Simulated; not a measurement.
**W2CO2 monolayer: the cell at rest**

Wanted: the relaxed cell of W2CO2 monolayer.

Main program and level: unnamed code; DFT PBE, scalar-relativistic, plane waves, PAW.

### Step 1. The structure

The cell holds 5 atoms: 1 C, 2 W and 2 O. Cell: a = 2.900 Å, b = 2.900 Å, c = 20.000 Å, α = 90.0°, β = 90.0°, γ = 120.0°. Vacuum lies along c.

### Step 2. A coarse first look

First a cheap look: the gap decides the mesh and the occupations, the pressure tells how far the cell has to move.

The program solves this slab on a cell height of its own, 32.6 Å, in place of the one typed.

The input, input.yaml:

```yaml
crystal:
  lattice:
    - [2.9, 0.0, 0.0]
    - [-1.45, 2.51147, 0.0]
    - [0.0, 0.0, 20.0]
  atoms:
    - { symbol: C, position: [0.0, 0.0, 0.5] }
    - { symbol: W, position: [0.333333, 0.666667, 0.56] }
    - { symbol: W, position: [0.666667, 0.333333, 0.44] }
    - { symbol: O, position: [0.666667, 0.333333, 0.61] }
    - { symbol: O, position: [0.333333, 0.666667, 0.39] }
  periodic: [true, true, false]
kpoints:
  mp_grid: { grid: [9, 9, 1] }
hamiltonian:
  xc: pbe
scf:
  occupations: { method: gaussian, width: 0.1 }
output:
  forces: true
  stress: true
  eigenvalues: true
```

The run is started by

```console
> dft run input.yaml --threads 8 --pin off --max-ram 14336MiB --backend cpu --events-out ev --progress --plain --runs-dir out
```

Numbers of over 12 decimals in the logs are rounded to 6 here.

The log of the run:

```text
[...]
k-point 0: bands = [... 18 lower, -7.7045, -7.7045, -6.8062, -6.8062, -5.6106, -4.4797, -4.4797, -2.5678, ... 1 higher]
  k-point 1: bands = [... 18 lower, -8.6266, -8.4369, -6.6811, -5.8893, -5.1974, -4.2128, -4.1974, -2.6275, ... 1 higher]
  k-point 2: bands = [... 18 lower, -9.3455, -8.7620, -7.0864, -5.1340, -4.3542, -3.8011, -3.2102, -2.3750, ... 1 higher]
  k-point 11: bands = [... 18 lower, -10.3187, -10.3187, -5.3754, -4.5358, -4.5358, -2.5470, -2.5470, -2.5098, ... 1 higher]
[key lines of the parts left out:]
SCF converged after 8 iterations
Free energy (F): -22152.727360 eV
Fermi energy:    -4.392772 eV
P = ½ c Tr σ = 48.8048 N/m
```

Elapsed: 1.3 s, on 8 threads of Arm Neoverse V2, shared host; peak memory 0.69 GiB; 5.9 s of CPU time.

Numbers from this step:

* gap on the k-mesh: 0 eV
* area per atom: 1.457 Å²

The coarse mesh shows no gap.

### Step 3. Coarse relaxation

A rough relaxation comes first, because large forces or stress need no tight tolerances yet.

The program solves this slab on a cell height of its own, 32.6 Å, in place of the one typed.

Changes to input.yaml since step 2:

```diff
@@ -22 +22,6 @@
   eigenvalues: true
+relax:
+  adjacent_minimum: "off"
+  f_tol: 0.05
+  max_steps: 80
+  cell: { stress_2d_tol: 0.02 }
```

The log of the run:

```text
[...]
Crystal: 5 atoms, lattice volume = 237.434 Å³
Basis set: ecut = 420 eV, 4609 PW (Γ), exchange–correlation on 40×40×450 points (8 copies of the dense FFT grid, shifted against one another)
Bands: 27, of which v1, the nominal top of the filled ones, is band 22 counted from 1 (21 counted from 0)
Symmetry: 12 space group operations
[...]
cell:  # Å, volume = 273.4578 Å³
    - [3.112226, 0.0, 0]
    - [-1.556113, 2.695266, 0]
    - [0, 0, 32.6]
  atoms:
    - { symbol: C, position: [0, 0, 0.306748] }
    - { symbol: W, position: [0.333333, 0.666667, 0.340585] }
    - { symbol: W, position: [0.666667, 0.333333, 0.272912] }
    - { symbol: O, position: [0.666667, 0.333333, 0.375454] }
    - { symbol: O, position: [0.333333, 0.666667, 0.238043] }
[key lines of the parts left out:]
SCF converged after 6 iterations
Free energy (F): -22154.796621 eV
Fermi energy:    -5.868542 eV
P = ½ c Tr σ = 0.0098 N/m
```

Run time: 9.3 s. Hardware: 8 threads; peak memory 0.79 GiB.

The steps of the relaxation:

| step | energy less that of the first step (eV) | largest force component (eV/Å) | volume (Å³) |
| --- | --- | --- | --- |
| 1 | 0.0000 | 5.1151 | 237.43 |
| 2 | -1.6815 | 2.1121 | 261.16 |
| 3 | -1.9650 | 0.9323 | 275.51 |
| 4 | -2.0041 | 0.0573 | 272.73 |
| 5 | -2.0054 | 0.0974 | 271.26 |
| 6 | -2.0056 | 0.0011 | 271.81 |
| 7* | -2.0673 | 0.0050 | 271.81 |
| 8 | -2.0681 | 0.0023 | 273.30 |
| 9 | -2.0680 | 0.0004 | 273.46 |
| 10* | -2.0693 | 0.0003 | 273.46 |

Relaxation steps marked * repeat the geometry before them on a plane-wave basis chosen anew for their cell, so energy and pressure can jump there.

The run keeps the 12 symmetry operations that it works with, so distortions that break them were not tested.

| cell as run | before | after | change |
| --- | --- | --- | --- |
| a (Å) | 2.900 | 3.112 | +7.3 % |
| b (Å) | 2.900 | 3.112 | +7.3 % |

The atoms that moved most (Å, along periodic axes as changes of fractional coordinates times the final cell, across vacuum about the mean position):

| atom | dx | dy | dz | length |
| --- | --- | --- | --- | --- |
| W2 | 0.000 | 0.000 | -0.097 | 0.097 |
| W3 | 0.000 | 0.000 | 0.097 | 0.097 |
| O4 | 0.000 | 0.000 | 0.040 | 0.040 |
| O5 | 0.000 | 0.000 | -0.040 | 0.040 |

Numbers from this step:

```yaml
area_per_atom: 1.678 Å²
```

The relaxation ends with a largest force component of 2.5e-4 eV/Å.

### Step 4. Bringing the structure to rest

Harmonic phonons are second derivatives at a point where the forces vanish, and they are wanted at zero stress, so atoms and cell are relaxed first.

The input, input.yaml:

```yaml
crystal:
  lattice:
    - [3.1122255718, 0.0, 0.0]
    - [-1.5561127859, 2.6952664075, 0.0]
    - [0.0, 0.0, 32.6]
  atoms:
    - { symbol: C, position: [0.0, 0.0, 0.3067484663] }
    - { symbol: W, position: [0.3333333333, 0.6666666667, 0.3405849588] }
    - { symbol: W, position: [0.6666666667, 0.3333333333, 0.2729119737] }
    - { symbol: O, position: [0.6666666667, 0.3333333333, 0.3754540648] }
    - { symbol: O, position: [0.3333333333, 0.6666666667, 0.2380428677] }
  periodic: [true, true, false]
kpoints:
  mp_grid: { grid: [15, 15, 1] }
hamiltonian:
  xc: pbe
scf:
  occupations: { method: gaussian, width: 0.1 }
output:
  forces: true
  stress: true
  eigenvalues: true
  write_density: true
  write_potential: true
  elf: true
  volumetric_format: npy
relax:
  adjacent_minimum: "off"
  f_tol: 0.005
  max_steps: 80
  cell: { stress_2d_tol: 0.02 }
```

The log of the run:

```text
[...]
Crystal: 5 atoms, lattice volume = 273.458 Å³
Basis set: ecut = 420 eV, 5317 PW (Γ), exchange–correlation on 48×48×450 points (8 copies of the dense FFT grid, shifted against one another)
Bands: 27, of which v1, the nominal top of the filled ones, is band 22 counted from 1 (21 counted from 0)
Symmetry: 12 space group operations
[...]
k-points: 27 of 225
[...]
SCF iter   1: F=—  HF=-22154.796493 eV  |F-HF|=—  |Δ(HF+E_count)|=         —  Δρ=5.21e-3  dr2=7.44e-2  ethr=1.77e-3  ⟨swp⟩=13.6  Hψ=5974  notcnv=0
[...]
SCF iter   8: F=-22154.790313 eV  HF=-22154.790313 eV  |F-HF|=9.64e-10  |Δ(HF+E_count)|=   6.91e-8  Δρ=2.35e-7  dr2=1.24e-10  ethr=8.84e-12  ⟨swp⟩=13.8  Hψ=7756  notcnv=0
SCF 1 converged in 8 iterations: F = -22154.790313 eV  dr2 = 1.24e-10
[...]
relax step   1: F+E_penalty+E_count = -22154.79031318 eV  Δ(F+E_penalty+E_count) = +0.000e0 eV  max|allowed force component| = 9.685e-2 eV/Å  Δτ_max = 0.0000 Å  P = -0.121 N/m  Ω = 273.458 Å³  fix = [c, alpha, beta]  reactions: c -0.000 N/m  (8 SCF iters, dr2 threshold 1.00e-7 eV, accepted)
Crystal: 5 atoms, lattice volume = 272.876 Å³
Basis set: ecut = 420 eV, 5305 PW (Γ), exchange–correlation on 48×48×450 points (8 copies of the dense FFT grid, shifted against one another)
[...]
SCF iter   4: F=-22154.790681 eV  HF=-22154.790681 eV  |F-HF|=7.38e-8  |Δ(HF+E_count)|=   3.84e-7  Δρ=5.72e-6  dr2=7.22e-8  ethr=1.14e-9  ⟨swp⟩=25.0  Hψ=10456  notcnv=0
SCF 2 converged in 4 iterations: F = -22154.790681 eV  dr2 = 7.22e-8
relax step   2: F+E_penalty+E_count = -22154.79068088 eV  Δ(F+E_penalty+E_count) = -3.677e-4 eV  max|allowed force component| = 7.600e-2 eV/Å  Δτ_max = 0.0062 Å  P = +0.029 N/m  Ω = 272.876 Å³  energy of the carried Pulay correction = +4.429e-4 eV  fix = [c, alpha, beta]  (4 SCF iters, dr2 threshold 5.00e-7 eV, rejected (line search))
Crystal: 5 atoms, lattice volume = 273.201 Å³
[...]
SCF iter   8: F=-22154.790765 eV  HF=-22154.790765 eV  |F-HF|=1.82e-11  |Δ(HF+E_count)|=  1.42e-10  Δρ=1.83e-8  dr2=1.02e-12  ethr=1.00e-12  ⟨swp⟩=15.2  Hψ=6432  notcnv=0
SCF 3 converged in 8 iterations: F = -22154.790765 eV  dr2 = 1.02e-12
relax step   3: F+E_penalty+E_count = -22154.79076532 eV  Δ(F+E_penalty+E_count) = -4.521e-4 eV  max|allowed force component| = 5.092e-4 eV/Å  Δτ_max = 0.0027 Å  P = -0.001 N/m  Ω = 273.201 Å³  energy of the carried Pulay correction = +1.952e-4 eV  fix = [c, alpha, beta]  reactions: c -0.000 N/m  (8 SCF iters, accepted)
[...]
SCF iter   1: F=—  HF=-22154.790668 eV  |F-HF|=—  |Δ(HF+E_count)|=         —  Δρ=4.33e-6  dr2=1.38e-8  ethr=2.21e-7  ⟨swp⟩=7.4  Hψ=9984  notcnv=0
eigensolver tolerance schedule: the retry pair's looser diagonalisation over-reported the residual by 7054.13 of it (diagonalisation noise at 1.01 of the residual, at the tolerance the schedule requests for it); recorded, not acted on — ethr = c·dr2/N_el stays at c = 1.0e-1
[...]
SCF iter   2: F=—  HF=-22154.790547 eV  |F-HF|=—  |Δ(HF+E_count)|=   1.21e-4  Δρ=3.60e-6  dr2=2.92e-8  ethr=3.14e-11  ⟨swp⟩=8.0  Hψ=3623  notcnv=0
[...]
SCF iter   6: F=-22154.790547 eV  HF=-22154.790547 eV  |F-HF|=2.18e-11  |Δ(HF+E_count)|=  4.73e-11  Δρ=8.60e-9  dr2=4.43e-13  ethr=1.00e-12  ⟨swp⟩=18.2  Hψ=6565  notcnv=0
SCF 4 converged in 6 iterations: F = -22154.790547 eV  dr2 = 4.43e-13
relax step   4: F+E_penalty+E_count = -22154.79054739 eV  Δ(F+E_penalty+E_count) = +2.179e-4 eV  max|allowed force component| = 4.834e-4 eV/Å  Δτ_max = 0.0000 Å  P = -0.006 N/m  Ω = 273.201 Å³  fix = [c, alpha, beta]  reactions: c -0.000 N/m  stress off target by 5.89e-3 N/m on what of the cell is left free  SCF on the basis re-selected at this cell (its energy is not comparable with the rows above)  (6 SCF iters)
basis re-selected at this cell: Δ(F+E_penalty+E_count) = +2.179e-4 eV, ΔP = -0.005 N/m vs the last step (what re-selecting the basis moved, of the pressure what is left beyond the Pulay correction that the steps carried, after the strain that the cell walked since its last selection, with what the two solves' SCF thresholds leave and, on support functions, any second-order correction that the steps lacked; it is no m [...]
WARN: The output density's exchange-correlation potential varies sharply where the density is thin. Do not read a vacuum level from v_tot or v_xc, or from such a field of the output density. On a cell that repeats whose density bears no net charge and no dipole along the vacuum's axis use v_es (v_loc + v_h of the components); under efield.dipole_correction with no amplitude use v_es + v_field, which holds any externa [...]
SCF converged after 6 iterations
Free energy (F): -22154.790547 eV
[...]
Internal energy: -22154.781584 eV  (E = F + TS)
E sigma→0 (E₀):  -22154.786066 eV
Entropy (-TS):   -0.008963 eV (-1.793 meV/atom)
Fermi energy:    -5.902617 eV
[...]
--- Forces (eV/Å), atoms counted from 1 ---
  atom   1  C      0.00000000     0.00000000     0.00000000
  atom   2  W     -0.00000000     0.00000000    -0.00048338
  atom   3  W     -0.00000000    -0.00000000     0.00048338
  atom   4  O     -0.00000000    -0.00000000     0.00013352
  atom   5  O      0.00000000     0.00000000    -0.00013352
  max |Σ_I F_I| component: 3.24e-17 eV/Å
--- 2D stress c σ (N/m, compression-positive) ---
       -0.005892      -0.000000      -0.000000
        0.000000      -0.005892       0.000000
        0.000000       0.000000       0.000000
  P = ½ c Tr σ = -0.0059 N/m
--- Band table (eV; the first three rows and the last of 27) ---
  k-point 0: bands = [... 18 lower, -8.6906, -8.6906, -8.4403, -8.4403, -6.6596, -5.1852, -5.1852, -4.4303, ... 1 higher]
  k-point 1: bands = [... 18 lower, -9.1993, -8.6919, -8.0908, -7.9250, -6.6065, -5.1173, -5.1151, -4.3376, ... 1 higher]
  k-point 2: bands = [... 18 lower, -9.7138, -8.6670, -8.0473, -7.3802, -6.3421, -4.9778, -4.8784, -4.0599, ... 1 higher]
  k-point 26: bands = [... 18 lower, -10.4166, -10.4166, -6.5692, -6.4730, -6.4730, -4.0329, -4.0329, -3.3374, ... 1 higher]
--- Relaxed structure (3 steps of the walk, 2 accepted, 1 SCFs on fresh bases) ---
[...]
cell:  # Å, volume = 273.2012 Å³
    - [3.110765, 0.0, 0.0]
    - [-1.555382, 2.694001, 0.0]
    - [0.0, 0.0, 32.6]
  atoms:
    - { symbol: C, position: [0, 0, 0.30674846626] }
    - { symbol: W, position: [0.333333, 0.666667, 0.340668] }
    - { symbol: W, position: [0.666667, 0.333333, 0.272829] }
    - { symbol: O, position: [0.666667, 0.333333, 0.375500] }
    - { symbol: O, position: [0.333333, 0.666667, 0.237997] }
```

Wall time 8.8 s (8 threads); peak memory 0.91 GiB; 61 s of CPU time.

Little changed from the start: no atom moved by 0.005 Å and no cell edge by 0.1 %.

This step gave:

```yaml
area_per_atom: 1.676 Å²
```

Electrostatic potential energy in the ac plane at fractional y = 0.333, with atoms of W and O within 0.2 Å of it. With pseudopotentials it is smooth inside the atoms' cores, unlike the true potential.

Values in eV, 24 rows by 16 columns, each cell a mean:
```
  0   0   0   0   0   0   0   0   0   0   0   0   0   0   0   0
  0   0   0   0   0   0   0   0   0   0   0   0   0   0   0   0
  0   0   0   0   0   0   0   0   0   0   0   0   0   0   0   0
  0   0   0   0   0   0   0   0   0   0   0   0   0   0   0   0
  0   0   0   0   0   0   0   0   0   0   0   0   0   0   0   0
  0   0   0   0   0   0   0   0   0   0   0   0   0   0   0   0
  0   0   0   0   0   0   0   0   0   0   0   0   0   0   0   0
  0   0   0   0   0   0   0   0   0   0   0   0   0   0   0   0
  0   0   0   0   0   0   0   0   0   0   0   0   0   0   0   0
  0   0   0   0   0   0   0   0   0   0   0   0   0   0   0   0
  0   0   0   0   0   0   0   0   0   0   0   0   0   0   0   0
  0   0   0   0   0   0   0   0   0   0   0   0   0   0   0   0
  0   0   0   0   0   0   0   0   0   0   0   0   0   0   0   0
  0   0   0   0   0   0   0   0   0   0   0   0   0   0   0   0
 -3  -2  -3  -3  -3  -3  -3  -6 -15 -20 -21 -22 -20 -17  -8  -3
-15 -19 -22 -23 -21 -17 -13 -12 -15 -18 -19 -19 -18 -16 -12 -12
-12 -13 -14 -14 -13 -12 -12 -14 -16 -18 -18 -18 -18 -17 -15 -12
-16 -10  -8  -8  -9 -14 -24 -34 -36 -37 -37 -37 -37 -37 -35 -28
 -3  -3  -3  -3  -3  -3  -4  -5  -7  -8  -9  -9  -8  -7  -5  -4
  0   0   0   0   0   0   0   0   0   0   0   0   0   0   0   0
  0   0   0   0   0   0   0   0   0   0   0   0   0   0   0   0
  0   0   0   0   0   0   0   0   0   0   0   0   0   0   0   0
  0   0   0   0   0   0   0   0   0   0   0   0   0   0   0   0
  0   0   0   0   0   0   0   0   0   0   0   0   0   0   0   0
```
Columns run along a (3.1 Å; values clipped at the 3rd and 97th percentile), rows up along c (32.6 Å). Atoms in or near the plane, at fractional coordinates: W at (0.67, 0.27), O at (0.67, 0.38).

ELF in the ac plane at fractional y = 0.333, with atoms of W and O within 0.2 Å of it. It is the smooth field of the valence electrons, not physical close to the nuclei.

Values, 24 rows by 16 columns, each cell a mean:
```
0.00 0.00 0.00 0.00 0.00 0.00 0.00 0.00 0.00 0.00 0.00 0.00 0.00 0.00 0.00 0.00
0.00 0.00 0.00 0.00 0.00 0.00 0.00 0.00 0.00 0.00 0.00 0.00 0.00 0.00 0.00 0.00
0.00 0.00 0.00 0.00 0.00 0.00 0.00 0.00 0.00 0.00 0.00 0.00 0.00 0.00 0.00 0.00
0.00 0.00 0.00 0.00 0.00 0.00 0.00 0.00 0.00 0.00 0.00 0.00 0.00 0.00 0.00 0.00
0.00 0.00 0.00 0.00 0.00 0.00 0.00 0.00 0.00 0.00 0.00 0.00 0.00 0.00 0.00 0.00
0.00 0.00 0.00 0.00 0.00 0.00 0.00 0.00 0.00 0.00 0.00 0.00 0.00 0.00 0.00 0.00
0.00 0.00 0.00 0.00 0.00 0.00 0.00 0.00 0.00 0.00 0.00 0.00 0.00 0.00 0.00 0.00
0.00 0.00 0.00 0.00 0.00 0.00 0.00 0.00 0.00 0.00 0.00 0.00 0.00 0.00 0.00 0.00
0.00 0.00 0.00 0.00 0.00 0.00 0.00 0.00 0.00 0.00 0.00 0.00 0.00 0.00 0.00 0.00
0.00 0.00 0.00 0.00 0.00 0.00 0.00 0.00 0.00 0.00 0.00 0.00 0.00 0.00 0.00 0.00
0.00 0.00 0.00 0.00 0.00 0.00 0.00 0.00 0.00 0.00 0.00 0.00 0.00 0.00 0.00 0.00
0.00 0.00 0.00 0.00 0.00 0.00 0.00 0.00 0.00 0.00 0.00 0.00 0.00 0.00 0.00 0.00
0.00 0.00 0.00 0.00 0.00 0.00 0.00 0.00 0.00 0.00 0.00 0.00 0.00 0.00 0.00 0.00
0.02 0.00 0.00 0.00 0.00 0.01 0.03 0.07 0.10 0.13 0.15 0.15 0.14 0.11 0.08 0.04
0.32 0.12 0.04 0.04 0.08 0.24 0.48 0.65 0.74 0.74 0.69 0.68 0.73 0.75 0.69 0.55
0.21 0.21 0.25 0.26 0.23 0.22 0.27 0.37 0.46 0.49 0.47 0.46 0.49 0.48 0.41 0.29
0.41 0.46 0.48 0.48 0.47 0.42 0.35 0.31 0.30 0.31 0.32 0.32 0.31 0.30 0.31 0.34
0.20 0.25 0.32 0.33 0.27 0.20 0.25 0.47 0.63 0.59 0.45 0.42 0.55 0.64 0.53 0.31
0.35 0.46 0.51 0.52 0.48 0.39 0.27 0.16 0.10 0.10 0.11 0.12 0.10 0.09 0.12 0.21
0.03 0.05 0.06 0.06 0.05 0.04 0.02 0.01 0.01 0.00 0.00 0.00 0.00 0.00 0.01 0.02
0.00 0.00 0.00 0.00 0.00 0.00 0.00 0.00 0.00 0.00 0.00 0.00 0.00 0.00 0.00 0.00
0.00 0.00 0.00 0.00 0.00 0.00 0.00 0.00 0.00 0.00 0.00 0.00 0.00 0.00 0.00 0.00
0.00 0.00 0.00 0.00 0.00 0.00 0.00 0.00 0.00 0.00 0.00 0.00 0.00 0.00 0.00 0.00
0.00 0.00 0.00 0.00 0.00 0.00 0.00 0.00 0.00 0.00 0.00 0.00 0.00 0.00 0.00 0.00
```
Columns run along a (3.1 Å), rows up along c (32.6 Å). Atoms in or near the plane, at fractional coordinates: W at (0.67, 0.27), O at (0.67, 0.38).

Valence density in the ac plane at fractional y = 0.333, with atoms of W and O within 0.2 Å of it. It is the smooth field of the valence electrons, not physical close to the nuclei.

Ten steps, logarithmic in the rise over the least value, from '0' (0.0 e/Å³) to '9' (4.4 e/Å³), each cell a mean:
```
0000000000000000
0000000000000000
0000000000000000
0000000000000000
0000000000000000
0000000000000000
0000000000000000
0000000000000000
0000000000000000
0000000000000000
0000000000000000
0000000000000000
0000000000000000
0000000000000000
3211224578998764
5566555567887655
5566555556666655
5444456799999986
3444433333333333
0000000000000000
0000000000000000
0000000000000000
0000000000000000
0000000000000000
```
Columns run along a (3.1 Å), rows up along c (32.6 Å). Atoms in or near the plane, at fractional coordinates: W at (0.67, 0.27), O at (0.67, 0.38).

(Continued in part 2 of 2.)

[Logs are printed without paths, hosts, clocks, repeated set-up lines and the standing remarks that a program may print on its own settings, such as how far it seeks lower states.]

[Hosts, paths, dates, database ids (printed as entryN), source tags and the programs' standing remarks are cut or masked in the printed files.]
